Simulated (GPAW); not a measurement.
**2H-WTe2 monolayer in an electric field**

Wanted: the out-of-plane polarisability of 2H-WTe2 monolayer.

Calculated with GPAW 26.7.0; GPAW, PAW setups; layer in a repeated cell with vacuum, relaxation of atoms and in-plane cell, in the first sound run; inputs show where later runs differ.

## 1. Starting point

The cell holds 3 atoms: 2 Te and 1 W. Cell: a = 3.550 Å, b = 3.550 Å, c = 17.984 Å, α = 90.0°, β = 90.0°, γ = 120.0°. Vacuum lies along c.

## 2. Relaxing the atoms

Forces are removed first; all later runs use this geometry.

File run.py:

```python
import json
import numpy as np
from ase import Atoms
from ase.filters import FrechetCellFilter
from ase.optimize import BFGS
from gpaw import GPAW, PW

slab = Atoms(
    ['Te', 'W', 'Te'],
    positions=[
        [-0.00000, 2.04959, 7.00000],
        [0.00000, 0.00000, 8.99182],
        [-0.00000, 2.04959, 10.98363]],
    cell=[[3.55, 0.0, 0.0], [-1.775, 3.07439, 0.0], [0.0, 0.0, 17.9836]],
    pbc=[True, True, True])

slab.calc = GPAW(mode=PW(600), xc='PBE', kpts={'size': (9, 9, 1), 'gamma': True},
                 occupations={'name': 'fermi-dirac', 'width': 0.05}, nbands='160%',
                 convergence={'density': 1e-05}, maxiter=200,
                 symmetry={'tolerance': 1e-3}, txt='slab.txt')
result = {}
# The in-plane cell is free; stress needs a cell that repeats along all three vectors
path = []
opt = BFGS(FrechetCellFilter(slab, mask=[1, 1, 0, 0, 0, 1]), maxstep=0.2)
opt.attach(lambda: path.append((slab.get_potential_energy(), slab.positions.tolist(), slab.get_forces().tolist())))
result['relaxed'] = bool(opt.run(fmax=0.02, steps=45))
result['path'] = path
result['cell'] = slab.cell.tolist()
print('in-plane lattice', slab.cell.cellpar().round(4)[[0, 1, 5]])
energy = slab.get_potential_energy()
fermi = slab.calc.get_fermi_level()
v = slab.calc.get_electrostatic_potential().mean((0, 1)) - fermi
n = slab.calc.get_pseudo_density().mean((0, 1))
L = slab.cell[2, 2]
z = np.arange(len(v)) * L / len(v)
low, high = slab.positions[:, 2].min(), slab.positions[:, 2].max()
below, above = np.interp([low - 4.8, high + 4.8], z, v)
slopes = [np.interp(x, z, np.gradient(v, z)) for x in (low - 4.8, high + 4.8)]
eps = np.array([[slab.calc.get_eigenvalues(k, s) for k in range(len(slab.calc.get_ibz_k_points()))]
                for s in range(slab.calc.get_number_of_spins())]) - fermi
top, bottom = eps[eps < 0].max(), eps[eps > 0].min()
dipole = slab.get_dipole_moment()[2]
print(f'energy {energy:.4f} eV, Fermi level {fermi:.4f} eV, dipole {dipole:.5f} e A')
print(f'potential 4.8 A off the faces, from the Fermi level: lower {below:.4f} eV, upper {above:.4f} eV')
print(f'slope of the potential there: lower {slopes[0]:.5f}, upper {slopes[1]:.5f} eV/A')
print(f'nearest levels on the mesh: {top:.4f} and {bottom:.4f} eV')
print('magnetic moment', round(slab.get_magnetic_moment(), 3))
result.update(energy=energy, fermi=fermi, dipole=dipole, below=below, above=above, slopes=slopes, edges=[top, bottom],
              z=z.tolist(), v=v.tolist(), n=n.tolist(), positions=slab.positions.tolist(),
              forces=slab.get_forces(apply_constraint=False).tolist(), moments=slab.get_magnetic_moments().tolist())
json.dump(result, open('result.json', 'w'))
```

Command:

```bash
OMP_NUM_THREADS=1 OPENBLAS_NUM_THREADS=1 python run.py
```

Log:

```text
Step          Energy          fmax
BFGS:    0      -17.842490        2.016961
BFGS:    1      -17.971405        1.703819
BFGS:    2      -18.186595        0.753577
BFGS:    3      -18.210660        0.297897
BFGS:    4      -18.215426        0.295400
BFGS:    5      -18.234757        0.106433
BFGS:    6      -18.235735        0.025149
BFGS:    7      -18.235812        0.001200
in-plane lattice [  3.5496   3.5496 120.    ]
energy -18.2358 eV, Fermi level 0.8461 eV, dipole -0.00009 e A
potential 4.8 A off the faces, from the Fermi level: lower 4.1605 eV, upper 4.1588 eV
slope of the potential there: lower 0.00015, upper 0.00059 eV/A
nearest levels on the mesh: -0.5392 and 0.5386 eV
magnetic moment 0.0
```

The job ended after 3.2 min (1 thread of Arm Neoverse V2, shared host; peak memory 0.32 GiB).

This step gave:

```
dipole along the normal                    : -8.74e-5 e·Å
levels nearest the Fermi level on the mesh : -0.5392, 0.5386 eV from the Fermi level
```

Table of electrostatic potential energy of an electron (without an applied field's), less the Fermi level, planar mean by z:

z (Å), electrostatic potential energy of an electron (without an applied field's), less the Fermi level, planar mean (eV) and a bar from the least value:
```
        0        4.2 ##############################
        1        4.2 ##############################
        2        4.2 ##############################
        3        4.2 ##############################
        4        4.2 ##############################
        5        4.0 ##############################
        6        1.7 ###########################
        7      -18.9 
        8       -5.4 ##################
        9      -18.7 
       10       -5.5 #################
       11      -18.5 #
       12        1.8 ###########################
       13        4.0 ##############################
       14        4.1 ##############################
       15        4.2 ##############################
       16        4.2 ##############################
       17        4.2 ##############################
```

Pseudo valence density, planar mean against z:

| z (Å) | pseudo valence density, planar mean (e/Å³) |
| --- | --- |
| 3.5 | 1.0e-4 |
| 4.0 | 4.1e-4 |
| 4.5 | 0.00161 |
| 5.0 | 0.00650 |
| 5.5 | 0.0263 |
| 6.0 | 0.0977 |
| 6.5 | 0.267 |
| 7.0 | 0.161 |
| 7.5 | 0.287 |
| 8.0 | 0.374 |
| 8.5 | 0.586 |
| 9.0 | 1.19 |
| 9.5 | 0.568 |
| 10.0 | 0.375 |
| 10.5 | 0.275 |
| 11.0 | 0.170 |
| 11.5 | 0.261 |
| 12.0 | 0.0940 |
| 12.5 | 0.0248 |
| 13.0 | 0.00616 |
| 13.5 | 0.00153 |
| 14.0 | 3.9e-4 |
| 14.5 | 9.9e-5 |

The relaxation lowered the energy of the cell by 0.393 eV (energies extrapolated to zero smearing; the optimiser's log prints free energies). The largest force left on a free atom is 0.0012 eV/Å.

## 3. Plane waves, PBE

With the geometry fixed, the planar mean of the potential gives the vacuum level on each side.

This step: GPAW, PAW setups; slab in vacuum (GPAW 26.7.0).

The cell differs from the one that the last finished run ended in (c 17.984 → 17.625 Å).

run.py, as its differences from that of step 2:

```diff
@@ -3,4 +3,2 @@
 from ase import Atoms
-from ase.filters import FrechetCellFilter
-from ase.optimize import BFGS
 from gpaw import GPAW, PW
@@ -10,21 +8,14 @@
     positions=[
-        [-0.00000, 2.04959, 7.00000],
-        [0.00000, 0.00000, 8.99182],
-        [-0.00000, 2.04959, 10.98363]],
-    cell=[[3.55, 0.0, 0.0], [-1.775, 3.07439, 0.0], [0.0, 0.0, 17.9836]],
-    pbc=[True, True, True])
+        [-0.00000, 2.04935, 7.00000],
+        [0.00000, -0.00000, 8.81240],
+        [-0.00000, 2.04935, 10.62479]],
+    cell=[[3.54959, -0.0, 0.0], [-1.7748, 3.07404, 0.0], [0.0, 0.0, 17.6248]],
+    pbc=[True, True, False])
 
-slab.calc = GPAW(mode=PW(600), xc='PBE', kpts={'size': (9, 9, 1), 'gamma': True},
+slab.calc = GPAW(mode=PW(400), xc='PBE', kpts={'size': (9, 9, 1), 'gamma': True},
                  occupations={'name': 'fermi-dirac', 'width': 0.05}, nbands='160%',
                  convergence={'density': 1e-05}, maxiter=200,
+                 poissonsolver={'dipolelayer': 'xy'},
                  symmetry={'tolerance': 1e-3}, txt='slab.txt')
 result = {}
-# The in-plane cell is free; stress needs a cell that repeats along all three vectors
-path = []
-opt = BFGS(FrechetCellFilter(slab, mask=[1, 1, 0, 0, 0, 1]), maxstep=0.2)
-opt.attach(lambda: path.append((slab.get_potential_energy(), slab.positions.tolist(), slab.get_forces().tolist())))
-result['relaxed'] = bool(opt.run(fmax=0.02, steps=45))
-result['path'] = path
-result['cell'] = slab.cell.tolist()
-print('in-plane lattice', slab.cell.cellpar().round(4)[[0, 1, 5]])
 energy = slab.get_potential_energy()
```

Log:

```text
energy -18.2005 eV, Fermi level 0.9488 eV, dipole -0.00058 e A
potential 4.8 A off the faces, from the Fermi level: lower 4.1586 eV, upper 4.1600 eV
slope of the potential there: lower -0.00023, upper 0.00023 eV/A
nearest levels on the mesh: -0.5392 and 0.5385 eV
magnetic moment 0.0
```

The job ended after 19 s (1 thread; peak memory 0.18 GiB).

This step gave:

- dipole along the normal: -5.79e-4 e·Å
- levels nearest the Fermi level on the mesh: -0.5392, 0.5385 eV from the Fermi level
- upper work function: 4.160 eV
- lower work function: 4.159 eV
- upper ionisation energy: 4.699 eV

Table of electrostatic potential energy of an electron (without an applied field's), less the Fermi level, planar mean by z:

z (Å), electrostatic potential energy of an electron (without an applied field's), less the Fermi level, planar mean (eV) and a bar from the least value:
```
        0        4.2 ##############################
        1        4.2 ##############################
        2        4.2 ##############################
        3        4.2 ##############################
        4        4.1 ##############################
        5        3.9 ##############################
        6        0.2 #########################
        7      -20.9 
        8       -5.4 ###################
        9      -16.9 #####
       10       -7.9 ################
       11      -13.4 #########
       12        2.7 ############################
       13        4.1 ##############################
       14        4.2 ##############################
       15        4.2 ##############################
       16        4.2 ##############################
       17        4.2 ##############################
```

The pseudo valence density, planar mean oscillates, so the rows of the table below give means over windows of 1 Å about each position, cut where the curve ends. Its maxima inside the range that stand out by 2 % of the span (Å: e/Å³): 6.5: 0.296, 8.8: 1.22, 11.1: 0.296. Its minima: 6.9: 0.114, 10.7: 0.114.

Table of pseudo valence density, planar mean by z; means over each step:

| z (Å) | pseudo valence density, planar mean (e/Å³) |
| --- | --- |
| 3 | 6.0e-5 |
| 4 | 9.4e-4 |
| 5 | 0.0152 |
| 6 | 0.161 |
| 7 | 0.221 |
| 8 | 0.471 |
| 9 | 0.876 |
| 10 | 0.342 |
| 11 | 0.213 |
| 12 | 0.0768 |
| 13 | 0.00539 |
| 14 | 3.3e-4 |
| 15 | 2.1e-5 |

The layer is gapped, so the Fermi level lies somewhere inside the gap, set by smearing and numerics, and these work functions are no property of the material; the band edges below the vacuum level are. The potential is flat to 2.3e-4 eV/Å where it is read, so the vacuum is wide enough.

## 4. In a field

A uniform field along the normal polarises the slab; the atoms stay fixed, so this is the electronic response alone.

run.py, as its differences from that of step 3:

```diff
@@ -4,2 +4,3 @@
 from gpaw import GPAW, PW
+from gpaw.external import ConstantElectricField
 
@@ -18,2 +19,3 @@
                  poissonsolver={'dipolelayer': 'xy'},
+                 external=ConstantElectricField(-0.2, [0, 0, 1]),
                  symmetry={'tolerance': 1e-3}, txt='slab.txt')
```

Log:

```text
energy -18.2081 eV, Fermi level 0.9466 eV, dipole -0.07585 e A
potential 4.8 A off the faces, from the Fermi level: lower 3.5339 eV, upper 4.7921 eV
slope of the potential there: lower -0.00010, upper 0.00043 eV/A
nearest levels on the mesh: -0.5392 and 0.5385 eV
magnetic moment 0.0
```

The job ended after 73 s (1 thread; peak memory 0.25 GiB).

This step gave:

```yaml
dipole_along_the_normal: -0.07585 e·Å
potential_below_the_slab_the_applied_field_s_own_ramp_left_out: 3.534 eV from the Fermi level
potential_above_the_slab_the_applied_field_s_own_ramp_left_out: 4.792 eV from the Fermi level
```

Electrostatic potential energy of an electron (without an applied field's), less the Fermi level, planar mean against z:

z (Å), electrostatic potential energy of an electron (without an applied field's), less the Fermi level, planar mean (eV) and a bar from the least value:
```
      0.0        4.2 #############################
      0.5        3.5 #############################
      1.0        3.5 #############################
      1.5        3.5 #############################
      2.0        3.5 #############################
      2.5        3.5 #############################
      3.0        3.5 #############################
      3.5        3.5 #############################
      4.0        3.5 #############################
      4.5        3.5 ############################
      5.0        3.3 ############################
      5.5        2.6 ###########################
      6.0       -0.3 ########################
      6.5      -10.0 #############
      7.0      -21.3 
      7.5      -10.9 ############
      8.0       -5.6 ##################
      8.5      -14.5 ########
      9.0      -16.9 #####
      9.5       -6.5 #################
     10.0       -7.6 ################
     10.5      -19.7 ##
     11.0      -13.0 ##########
     11.5       -0.9 #######################
     12.0        3.3 ############################
     12.5        4.4 ##############################
     13.0        4.7 ##############################
     13.5        4.8 ##############################
     14.0        4.8 ##############################
     14.5        4.8 ##############################
     15.0        4.8 ##############################
     15.5        4.8 ##############################
     16.0        4.8 ##############################
     16.5        4.8 ##############################
     17.0        4.8 ##############################
     17.5        4.4 ##############################
```

The dipole is now -0.0759 e Å, against -5.8e-4 in the run without a field.

## 5. Field on

run.py, as its differences from that of step 4:

```diff
@@ -19,3 +19,3 @@
                  poissonsolver={'dipolelayer': 'xy'},
-                 external=ConstantElectricField(-0.2, [0, 0, 1]),
+                 external=ConstantElectricField(-0.1, [0, 0, 1]),
                  symmetry={'tolerance': 1e-3}, txt='slab.txt')
```

Log:

```text
energy -18.2024 eV, Fermi level 0.9483 eV, dipole -0.03792 e A
potential 4.8 A off the faces, from the Fermi level: lower 3.8457 eV, upper 4.4747 eV
slope of the potential there: lower -0.00016, upper 0.00032 eV/A
nearest levels on the mesh: -0.5392 and 0.5385 eV
magnetic moment 0.0
```

Run time: 73 s. Hardware: 1 thread; peak memory 0.25 GiB.

This step gave:

| Item | Value |
| --- | --- |
| dipole along the normal | -0.03792 e·Å |
| potential below the slab, the applied field's own ramp left out | 3.846 eV from the Fermi level |
| potential above the slab, the applied field's own ramp left out | 4.475 eV from the Fermi level |

Table of electrostatic potential energy of an electron (without an applied field's), less the Fermi level, planar mean by z:

| z (Å) | electrostatic potential energy of an electron (without an applied field's), less the Fermi level, planar mean (eV) |
| --- | --- |
| 0.0 | 4.16 |
| 0.5 | 3.85 |
| 1.0 | 3.85 |
| 1.5 | 3.85 |
| 2.0 | 3.85 |
| 2.5 | 3.85 |
| 3.0 | 3.85 |
| 3.5 | 3.84 |
| 4.0 | 3.83 |
| 4.5 | 3.79 |
| 5.0 | 3.61 |
| 5.5 | 2.87 |
| 6.0 | -0.0558 |
| 6.5 | -9.79 |
| 7.0 | -21.1 |
| 7.5 | -10.7 |
| 8.0 | -5.51 |
| 8.5 | -14.5 |
| 9.0 | -16.9 |
| 9.5 | -6.58 |
| 10.0 | -7.74 |
| 10.5 | -19.9 |
| 11.0 | -13.2 |
| 11.5 | -1.11 |
| 12.0 | 3.03 |
| 12.5 | 4.11 |
| 13.0 | 4.38 |
| 13.5 | 4.45 |
| 14.0 | 4.47 |
| 14.5 | 4.47 |
| 15.0 | 4.47 |
| 15.5 | 4.47 |
| 16.0 | 4.47 |
| 16.5 | 4.47 |
| 17.0 | 4.47 |
| 17.5 | 4.27 |

The dipole is now -0.0379 e Å, against -5.8e-4 in the run without a field.

## 6. Field on

run.py, as its differences from that of step 5:

```diff
@@ -19,3 +19,3 @@
                  poissonsolver={'dipolelayer': 'xy'},
-                 external=ConstantElectricField(-0.1, [0, 0, 1]),
+                 external=ConstantElectricField(-0.05, [0, 0, 1]),
                  symmetry={'tolerance': 1e-3}, txt='slab.txt')
```

Log:

```text
energy -18.2010 eV, Fermi level 0.9487 eV, dipole -0.01896 e A
potential 4.8 A off the faces, from the Fermi level: lower 4.0023 eV, upper 4.3168 eV
slope of the potential there: lower -0.00019, upper 0.00027 eV/A
nearest levels on the mesh: -0.5392 and 0.5385 eV
magnetic moment 0.0
```

The job ended after 79 s (1 thread; peak memory 0.25 GiB).

## 7. In a field

run.py, as its differences from that of step 6:

```diff
@@ -19,3 +19,3 @@
                  poissonsolver={'dipolelayer': 'xy'},
-                 external=ConstantElectricField(-0.05, [0, 0, 1]),
+                 external=ConstantElectricField(0.05, [0, 0, 1]),
                  symmetry={'tolerance': 1e-3}, txt='slab.txt')
```

Log:

```text
energy -18.2010 eV, Fermi level 0.9487 eV, dipole 0.01896 e A
potential 4.8 A off the faces, from the Fermi level: lower 4.3168 eV, upper 4.0023 eV
slope of the potential there: lower -0.00027, upper 0.00019 eV/A
nearest levels on the mesh: -0.5392 and 0.5385 eV
magnetic moment 0.0
```

Elapsed: 76 s, on 1 thread; peak memory 0.25 GiB.

## 8. In a field

run.py, as its differences from that of step 7:

```diff
@@ -19,3 +19,3 @@
                  poissonsolver={'dipolelayer': 'xy'},
-                 external=ConstantElectricField(0.05, [0, 0, 1]),
+                 external=ConstantElectricField(0.1, [0, 0, 1]),
                  symmetry={'tolerance': 1e-3}, txt='slab.txt')
```

Log:

```text
energy -18.2024 eV, Fermi level 0.9483 eV, dipole 0.03792 e A
potential 4.8 A off the faces, from the Fermi level: lower 4.4747 eV, upper 3.8457 eV
slope of the potential there: lower -0.00032, upper 0.00016 eV/A
nearest levels on the mesh: -0.5392 and 0.5385 eV
magnetic moment 0.0
```

Elapsed: 73 s, on 1 thread; peak memory 0.25 GiB.

Table of electrostatic potential energy of an electron (without an applied field's), less the Fermi level, planar mean by z:

| z (Å) | electrostatic potential energy of an electron (without an applied field's), less the Fermi level, planar mean (eV) |
| --- | --- |
| 0 | 4.16 |
| 1 | 4.47 |
| 2 | 4.47 |
| 3 | 4.47 |
| 4 | 4.46 |
| 5 | 4.22 |
| 6 | 0.466 |
| 7 | -20.8 |
| 8 | -5.35 |
| 9 | -17.0 |
| 10 | -7.97 |
| 11 | -13.6 |
| 12 | 2.46 |
| 13 | 3.76 |
| 14 | 3.84 |
| 15 | 3.85 |
| 16 | 3.85 |
| 17 | 3.85 |

The dipole is now 0.0379 e Å, against -5.8e-4 in the run without a field.

## 9. Field on

run.py, as its differences from that of step 8:

```diff
@@ -19,3 +19,3 @@
                  poissonsolver={'dipolelayer': 'xy'},
-                 external=ConstantElectricField(0.1, [0, 0, 1]),
+                 external=ConstantElectricField(0.2, [0, 0, 1]),
                  symmetry={'tolerance': 1e-3}, txt='slab.txt')
```

Log:

```text
energy -18.2081 eV, Fermi level 0.9466 eV, dipole 0.07585 e A
potential 4.8 A off the faces, from the Fermi level: lower 4.7921 eV, upper 3.5339 eV
slope of the potential there: lower -0.00043, upper 0.00010 eV/A
nearest levels on the mesh: -0.5392 and 0.5385 eV
magnetic moment 0.0
```

Elapsed: 73 s, on 1 thread; peak memory 0.25 GiB.

The dipole is now 0.0759 e Å, against -5.8e-4 in the run without a field.

(Part 1 of 2 ends here.)

[Logs are printed without paths, hosts, clocks, repeated set-up lines and the standing remarks that a program may print on its own settings, such as how far it seeks lower states.]

[Hosts, paths, dates, database ids (printed as entryN), source tags and the programs' standing remarks are cut or masked in the printed files.]
